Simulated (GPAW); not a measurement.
**Work function of SbI3 monolayer at several levels**

Aim: the work function of both faces of SbI3 monolayer, and its spread over functionals and bases. Where a layer proves gapped, the work function hangs on where the smearing puts the Fermi level, and the band edges take its place.

Method: GPAW, PAW setups; layer in a repeated cell with vacuum, relaxation of atoms and in-plane cell, in the first sound run; inputs show where later runs differ, in GPAW 26.7.0.

This is a report of a sequence of runs, with most program output left out.

## Step 1: The structure

The cell holds 8 atoms: 6 I and 2 Sb. Cell: a = 6.907 Å, b = 6.907 Å, c = 19.149 Å, α = 90.0°, β = 90.0°, γ = 120.0°. Vacuum lies along c.

## Step 2: Relaxing the atoms

The atoms are relaxed first, since the surface dipole, and with it the work function, follows the positions of the outer layers.

run.py reads:

```python
import json
import numpy as np
from ase import Atoms
from ase.filters import FrechetCellFilter
from ase.optimize import BFGS
from gpaw import GPAW, PW

slab = Atoms(
    ['I', 'I', 'I', 'Sb', 'Sb', 'I', 'I', 'I'],
    positions=[
        [4.42032, 0.00000, 8.00000],
        [-2.21016, 3.82811, 8.00000],
        [1.24321, 2.15331, 8.00000],
        [-0.00000, 3.98761, 9.57474],
        [3.45338, 1.99381, 9.57474],
        [2.48643, 0.00000, 11.14948],
        [-1.24321, 2.15331, 11.14948],
        [2.21016, 3.82811, 11.14948]],
    cell=[[6.90675, 0.0, 0.0], [-3.45337, 5.98142, 0.0], [0.0, 0.0, 19.1495]],
    pbc=[True, True, True])

slab.calc = GPAW(mode=PW(600), xc='PBE', kpts={'size': (6, 6, 1), 'gamma': True},
                 occupations={'name': 'fermi-dirac', 'width': 0.05}, nbands='160%',
                 convergence={'density': 1e-05}, maxiter=200,
                 symmetry={'tolerance': 1e-3}, txt='slab.txt')
result = {}
# The in-plane cell is free; stress needs a cell that repeats along all three vectors
path = []
opt = BFGS(FrechetCellFilter(slab, mask=[1, 1, 0, 0, 0, 1]), maxstep=0.2)
opt.attach(lambda: path.append((slab.get_potential_energy(), slab.positions.tolist(), slab.get_forces().tolist())))
result['relaxed'] = bool(opt.run(fmax=0.02, steps=45))
result['path'] = path
result['cell'] = slab.cell.tolist()
print('in-plane lattice', slab.cell.cellpar().round(4)[[0, 1, 5]])
energy = slab.get_potential_energy()
fermi = slab.calc.get_fermi_level()
v = slab.calc.get_electrostatic_potential().mean((0, 1)) - fermi
n = slab.calc.get_pseudo_density().mean((0, 1))
L = slab.cell[2, 2]
z = np.arange(len(v)) * L / len(v)
low, high = slab.positions[:, 2].min(), slab.positions[:, 2].max()
below, above = np.interp([low - 5.8, high + 5.8], z, v)
slopes = [np.interp(x, z, np.gradient(v, z)) for x in (low - 5.8, high + 5.8)]
eps = np.array([[slab.calc.get_eigenvalues(k, s) for k in range(len(slab.calc.get_ibz_k_points()))]
                for s in range(slab.calc.get_number_of_spins())]) - fermi
top, bottom = eps[eps < 0].max(), eps[eps > 0].min()
dipole = slab.get_dipole_moment()[2]
print(f'energy {energy:.4f} eV, Fermi level {fermi:.4f} eV, dipole {dipole:.5f} e A')
print(f'potential 5.8 A off the faces, from the Fermi level: lower {below:.4f} eV, upper {above:.4f} eV')
print(f'slope of the potential there: lower {slopes[0]:.5f}, upper {slopes[1]:.5f} eV/A')
print(f'nearest levels on the mesh: {top:.4f} and {bottom:.4f} eV')
print('magnetic moment', round(slab.get_magnetic_moment(), 3))
result.update(energy=energy, fermi=fermi, dipole=dipole, below=below, above=above, slopes=slopes, edges=[top, bottom],
              z=z.tolist(), v=v.tolist(), n=n.tolist(), positions=slab.positions.tolist(),
              forces=slab.get_forces(apply_constraint=False).tolist(), moments=slab.get_magnetic_moments().tolist())
json.dump(result, open('result.json', 'w'))
```

Started as:

```console
$ OMP_NUM_THREADS=1 OPENBLAS_NUM_THREADS=1 python run.py
```

Wall time 88 min (1 thread of Arm Neoverse V1, shared host); peak memory 1.3 GiB.

This step gave:

- dipole along the normal: -1.83e-4 e·Å
- levels nearest the Fermi level on the mesh: -1.167, 1.075 eV from the Fermi level

Electrostatic potential energy of an electron (without an applied field's), less the Fermi level, planar mean against z:

```csv
z (Å),"electrostatic potential energy of an electron (without an applied field's), less the Fermi level, planar mean (eV)"
0.0,5.10
0.5,5.10
1.0,5.10
1.5,5.10
2.0,5.10
2.5,5.10
3.0,5.10
3.5,5.10
4.0,5.10
4.5,5.09
5.0,5.08
5.5,5.04
6.0,4.86
6.5,4.04
7.0,0.679
7.5,-8.60
8.0,-10.3
8.5,-1.97
9.0,-1.65
9.5,-6.07
10.0,-3.00
10.5,-0.925
11.0,-7.53
11.5,-11.1
12.0,-1.47
12.5,3.46
13.0,4.72
13.5,5.01
14.0,5.08
14.5,5.09
15.0,5.10
15.5,5.10
16.0,5.10
16.5,5.10
17.0,5.10
17.5,5.10
18.0,5.10
18.5,5.10
19.0,5.10
```

The pseudo valence density, planar mean oscillates, so the rows of the table below give means over windows of 1.11 Å about each position, cut where the curve ends. Its maxima inside the range that stand out by 2 % of the span (Å: e/Å³): 7.4: 0.225, 8.4: 0.253, 9.6: 0.636, 10.8: 0.253, 11.8: 0.225. Its minima: 7.7: 0.120, 8.9: 0.200, 10.3: 0.200, 11.5: 0.120.

Pseudo valence density, planar mean against z; means over each step:

| z (Å) | pseudo valence density, planar mean (e/Å³) |
| --- | --- |
| 3.88 | 3.4e-5 |
| 4.99 | 9.5e-4 |
| 6.10 | 0.0239 |
| 7.21 | 0.164 |
| 8.32 | 0.206 |
| 9.43 | 0.425 |
| 10.54 | 0.232 |
| 11.65 | 0.172 |
| 12.76 | 0.0512 |
| 13.87 | 0.00213 |
| 14.98 | 8.0e-5 |
| 16.09 | 3.0e-6 |

The relaxation lowered the energy of the cell by 4.73 eV (energies extrapolated to zero smearing; the optimiser's log prints free energies). The largest force left on a free atom is 0.0024 eV/Å.

## Step 3: Plane waves, PBE

With the geometry fixed, the planar mean of the potential gives the vacuum level on each side.

This step: GPAW, PAW setups; slab in vacuum (GPAW 26.7.0).

The cell differs from the one that the last finished run ended in (c 19.149 → 19.581 Å).

run.py reads:

```python
import json
import numpy as np
from ase import Atoms
from gpaw import GPAW, PW

slab = Atoms(
    ['I', 'I', 'I', 'Sb', 'Sb', 'I', 'I', 'I'],
    positions=[
        [4.95158, -0.00000, 8.00000],
        [-2.47579, 4.28820, 8.00000],
        [1.35459, 2.34622, 8.00000],
        [-0.00000, 4.42294, 9.79033],
        [3.83039, 2.21148, 9.79033],
        [2.70918, -0.00000, 11.58066],
        [-1.35459, 2.34622, 11.58066],
        [2.47579, 4.28820, 11.58066]],
    cell=[[7.66077, -0.0, 0.0], [-3.83038, 6.63442, 0.0], [0.0, 0.0, 19.5807]],
    pbc=[True, True, False])

slab.calc = GPAW(mode=PW(400), xc='PBE', kpts={'size': (6, 6, 1), 'gamma': True},
                 occupations={'name': 'fermi-dirac', 'width': 0.05}, nbands='160%',
                 convergence={'density': 1e-05}, maxiter=200,
                 poissonsolver={'dipolelayer': 'xy'},
                 symmetry={'tolerance': 1e-3}, txt='slab.txt')
result = {}
energy = slab.get_potential_energy()
fermi = slab.calc.get_fermi_level()
v = slab.calc.get_electrostatic_potential().mean((0, 1)) - fermi
n = slab.calc.get_pseudo_density().mean((0, 1))
L = slab.cell[2, 2]
z = np.arange(len(v)) * L / len(v)
low, high = slab.positions[:, 2].min(), slab.positions[:, 2].max()
below, above = np.interp([low - 5.8, high + 5.8], z, v)
slopes = [np.interp(x, z, np.gradient(v, z)) for x in (low - 5.8, high + 5.8)]
eps = np.array([[slab.calc.get_eigenvalues(k, s) for k in range(len(slab.calc.get_ibz_k_points()))]
                for s in range(slab.calc.get_number_of_spins())]) - fermi
top, bottom = eps[eps < 0].max(), eps[eps > 0].min()
dipole = slab.get_dipole_moment()[2]
print(f'energy {energy:.4f} eV, Fermi level {fermi:.4f} eV, dipole {dipole:.5f} e A')
print(f'potential 5.8 A off the faces, from the Fermi level: lower {below:.4f} eV, upper {above:.4f} eV')
print(f'slope of the potential there: lower {slopes[0]:.5f}, upper {slopes[1]:.5f} eV/A')
print(f'nearest levels on the mesh: {top:.4f} and {bottom:.4f} eV')
print('magnetic moment', round(slab.get_magnetic_moment(), 3))
result.update(energy=energy, fermi=fermi, dipole=dipole, below=below, above=above, slopes=slopes, edges=[top, bottom],
              z=z.tolist(), v=v.tolist(), n=n.tolist(), positions=slab.positions.tolist(),
              forces=slab.get_forces(apply_constraint=False).tolist(), moments=slab.get_magnetic_moments().tolist())
json.dump(result, open('result.json', 'w'))
```

Elapsed: 2.9 min, on 1 thread; peak memory 0.51 GiB.

This step gave:

* dipole along the normal: -8.92e-4 e·Å
* levels nearest the Fermi level on the mesh: -1.174, 1.069 eV from the Fermi level
* upper work function: 5.094 eV
* lower work function: 5.089 eV
* upper ionisation energy: 6.268 eV

Table of electrostatic potential energy of an electron (without an applied field's), less the Fermi level, planar mean by z:

z (Å), electrostatic potential energy of an electron (without an applied field's), less the Fermi level, planar mean (eV) and a bar from the least value:
```
      0.0        5.1 ##############################
      0.5        5.1 ##############################
      1.0        5.1 ##############################
      1.5        5.1 ##############################
      2.0        5.1 ##############################
      2.5        5.1 ##############################
      3.0        5.1 ##############################
      3.5        5.1 ##############################
      4.0        5.1 ##############################
      4.5        5.1 ##############################
      5.0        5.1 ##############################
      5.5        5.1 ##############################
      6.0        5.0 ##############################
      6.5        4.5 #############################
      7.0        2.7 ##########################
      7.5       -4.0 ##############
      8.0      -12.0 
      8.5       -5.0 ############
      9.0       -0.7 ####################
      9.5       -4.4 #############
     10.0       -5.2 ############
     10.5       -0.9 ####################
     11.0       -3.7 ###############
     11.5      -11.8 
     12.0       -5.7 ###########
     12.5        2.0 #########################
     13.0        4.4 #############################
     13.5        4.9 ##############################
     14.0        5.1 ##############################
     14.5        5.1 ##############################
     15.0        5.1 ##############################
     15.5        5.1 ##############################
     16.0        5.1 ##############################
     16.5        5.1 ##############################
     17.0        5.1 ##############################
     17.5        5.1 ##############################
     18.0        5.1 ##############################
     18.5        5.1 ##############################
     19.0        5.1 ##############################
```

The pseudo valence density, planar mean oscillates, so the rows of the table below give means over windows of 1.12 Å about each position, cut where the curve ends. Its maxima inside the range that stand out by 2 % of the span (Å: e/Å³): 7.5: 0.227, 8.6: 0.255, 9.8: 0.636, 11.0: 0.255, 12.0: 0.227. Its minima: 8.0: 0.112, 9.0: 0.200, 10.6: 0.200, 11.6: 0.112.

Pseudo valence density, planar mean against z; means over each step:

```csv
z (Å),"pseudo valence density, planar mean (e/Å³)"
3.92,2.0e-5
5.04,5.9e-4
6.16,0.0154
7.28,0.153
8.40,0.197
9.52,0.402
10.64,0.251
11.76,0.177
12.88,0.0660
14.00,0.00285
15.12,1.0e-4
16.24,3.8e-6
```

The layer is gapped, so the Fermi level lies somewhere inside the gap, set by smearing and numerics, and these work functions are no property of the material; the band edges below the vacuum level are. The potential is flat to 6.8e-5 eV/Å where it is read, so the vacuum is wide enough.

## Step 4: Self-consistent run: xc = "vdW-DF2"

The same geometry under vdW-DF2, to see how far the functional moves the levels against the vacuum (the van der Waals functionals take revPBE setups).

Changes to run.py since step 3:

```diff
@@ -19,3 +19,3 @@
 
-slab.calc = GPAW(mode=PW(400), xc='PBE', kpts={'size': (6, 6, 1), 'gamma': True},
+slab.calc = GPAW(mode=PW(400), xc='vdW-DF2', kpts={'size': (6, 6, 1), 'gamma': True},
                  occupations={'name': 'fermi-dirac', 'width': 0.05}, nbands='160%',
```

Run time: 3.5 min. Hardware: 1 thread; peak memory 1.1 GiB.

This step gave:

```yaml
levels_nearest_the_fermi_level_on_the_mesh: -1.178, 1.048 eV from the Fermi level
upper_work_function: 5.419 eV
lower_work_function: 5.414 eV
upper_ionisation_energy: 6.597 eV
```

Table of electrostatic potential energy of an electron (without an applied field's), less the Fermi level, planar mean by z:

z (Å), electrostatic potential energy of an electron (without an applied field's), less the Fermi level, planar mean (eV) and a bar from the least value:
```
        0        5.4 ##############################
        1        5.4 ##############################
        2        5.4 ##############################
        3        5.4 ##############################
        4        5.4 ##############################
        5        5.4 ##############################
        6        5.3 ##############################
        7        2.8 ##########################
        8      -12.0 
        9       -0.8 ###################
       10       -5.3 ############
       11       -3.7 ##############
       12       -5.6 ###########
       13        4.6 #############################
       14        5.4 ##############################
       15        5.4 ##############################
       16        5.4 ##############################
       17        5.4 ##############################
       18        5.4 ##############################
       19        5.4 ##############################
```

The pseudo valence density, planar mean oscillates, so the rows of the table below give means over windows of 1.12 Å about each position, cut where the curve ends. Its maxima inside the range that stand out by 2 % of the span (Å: e/Å³): 7.5: 0.227, 8.6: 0.255, 9.8: 0.635, 11.0: 0.255, 12.0: 0.227. Its minima: 8.0: 0.112, 9.0: 0.199, 10.6: 0.199, 11.6: 0.112.

The pseudo valence density, planar mean by z; means over each step:

```
z (Å)  pseudo valence density, planar mean (e/Å³)
 3.92                                      2.8e-5
 5.04                                      7.0e-4
 6.16                                      0.0161
 7.28                                       0.153
 8.40                                       0.197
 9.52                                       0.402
10.64                                       0.250
11.76                                       0.177
12.88                                      0.0664
14.00                                     0.00320
15.12                                      1.3e-4
16.24                                      6.4e-6
```

Force by atom:

| atom | x (eV/Å) | y (eV/Å) | z (eV/Å) | size |
| --- | --- | --- | --- | --- |
| I1 | 0.366 | 0.000 | -0.495 | 0.616 |
| I2 | -0.183 | 0.317 | -0.495 | 0.616 |
| I3 | -0.183 | -0.317 | -0.495 | 0.616 |
| Sb4 | 0.000 | 0.000 | 0.000 | 0.000 |
| Sb5 | 0.000 | 0.000 | 0.000 | 0.000 |
| I6 | -0.366 | 0.000 | 0.495 | 0.616 |
| I7 | 0.183 | -0.317 | 0.495 | 0.616 |
| I8 | 0.183 | 0.317 | 0.495 | 0.616 |

The highest filled level lies 1.18 eV under the Fermi level, so the ionisation energy from the upper face is 5.419 + 1.18 = 6.597 eV, against 6.268 eV in the base run.

## Step 5: Self-consistent run: xc = "RPBE"

The same geometry under RPBE, to see how far the functional moves the levels against the vacuum.

Changes to run.py since step 4:

```diff
@@ -19,3 +19,3 @@
 
-slab.calc = GPAW(mode=PW(400), xc='vdW-DF2', kpts={'size': (6, 6, 1), 'gamma': True},
+slab.calc = GPAW(mode=PW(400), xc='RPBE', kpts={'size': (6, 6, 1), 'gamma': True},
                  occupations={'name': 'fermi-dirac', 'width': 0.05}, nbands='160%',
```

Run time: 2.9 min. Hardware: 1 thread; peak memory 0.51 GiB.

Numbers from this step:

```yaml
levels_nearest_the_fermi_level_on_the_mesh: -1.222, 1.064 eV from the Fermi level
upper_work_function: 4.962 eV
lower_work_function: 4.957 eV
upper_ionisation_energy: 6.184 eV
```

The electrostatic potential energy of an electron (without an applied field's), less the Fermi level, planar mean by z:

```csv
z (Å),"electrostatic potential energy of an electron (without an applied field's), less the Fermi level, planar mean (eV)"
0,4.96
1,4.96
2,4.96
3,4.96
4,4.96
5,4.95
6,4.82
7,2.52
8,-12.2
9,-0.905
10,-5.40
11,-3.81
12,-5.84
13,4.24
14,4.92
15,4.96
16,4.96
17,4.96
18,4.96
19,4.96
```

The highest filled level lies 1.22 eV under the Fermi level, so the ionisation energy from the upper face is 4.962 + 1.22 = 6.184 eV, against 6.268 eV in the base run.

## Step 6: Self-consistent run: xc = "LDA"

The same geometry under LDA, to see how far the functional moves the levels against the vacuum.

Changes to run.py since step 5:

```diff
@@ -19,3 +19,3 @@
 
-slab.calc = GPAW(mode=PW(400), xc='RPBE', kpts={'size': (6, 6, 1), 'gamma': True},
+slab.calc = GPAW(mode=PW(400), xc='LDA', kpts={'size': (6, 6, 1), 'gamma': True},
                  occupations={'name': 'fermi-dirac', 'width': 0.05}, nbands='160%',
```

Wall time 2.7 min (1 thread); peak memory 0.5 GiB.

This step gave:

```yaml
levels_nearest_the_fermi_level_on_the_mesh: -1.129, 1.039 eV from the Fermi level
upper_work_function: 5.386 eV
lower_work_function: 5.381 eV
upper_ionisation_energy: 6.515 eV
```

The electrostatic potential energy of an electron (without an applied field's), less the Fermi level, planar mean by z:

```
z (Å)  electrostatic potential energy of an electron (without an applied field's), less the Fermi level, planar mean (eV)
    0                                                                                                                5.38
    1                                                                                                                5.38
    2                                                                                                                5.38
    3                                                                                                                5.38
    4                                                                                                                5.38
    5                                                                                                                5.37
    6                                                                                                                5.26
    7                                                                                                                2.96
    8                                                                                                               -11.7
    9                                                                                                              -0.363
   10                                                                                                               -4.83
   11                                                                                                               -3.29
   12                                                                                                               -5.37
   13                                                                                                                4.67
   14                                                                                                                5.35
   15                                                                                                                5.38
   16                                                                                                                5.39
   17                                                                                                                5.39
   18                                                                                                                5.39
   19                                                                                                                5.39
```

The highest filled level lies 1.13 eV under the Fermi level, so the ionisation energy from the upper face is 5.386 + 1.13 = 6.515 eV, against 6.268 eV in the base run.

(Continued in part 2 of 2.)

[Logs are printed without paths, hosts, clocks, repeated set-up lines and the standing remarks that a program may print on its own settings, such as how far it seeks lower states.]

[Hosts, paths, dates, database ids (printed as entryN), source tags and the programs' standing remarks are cut or masked in the printed files.]
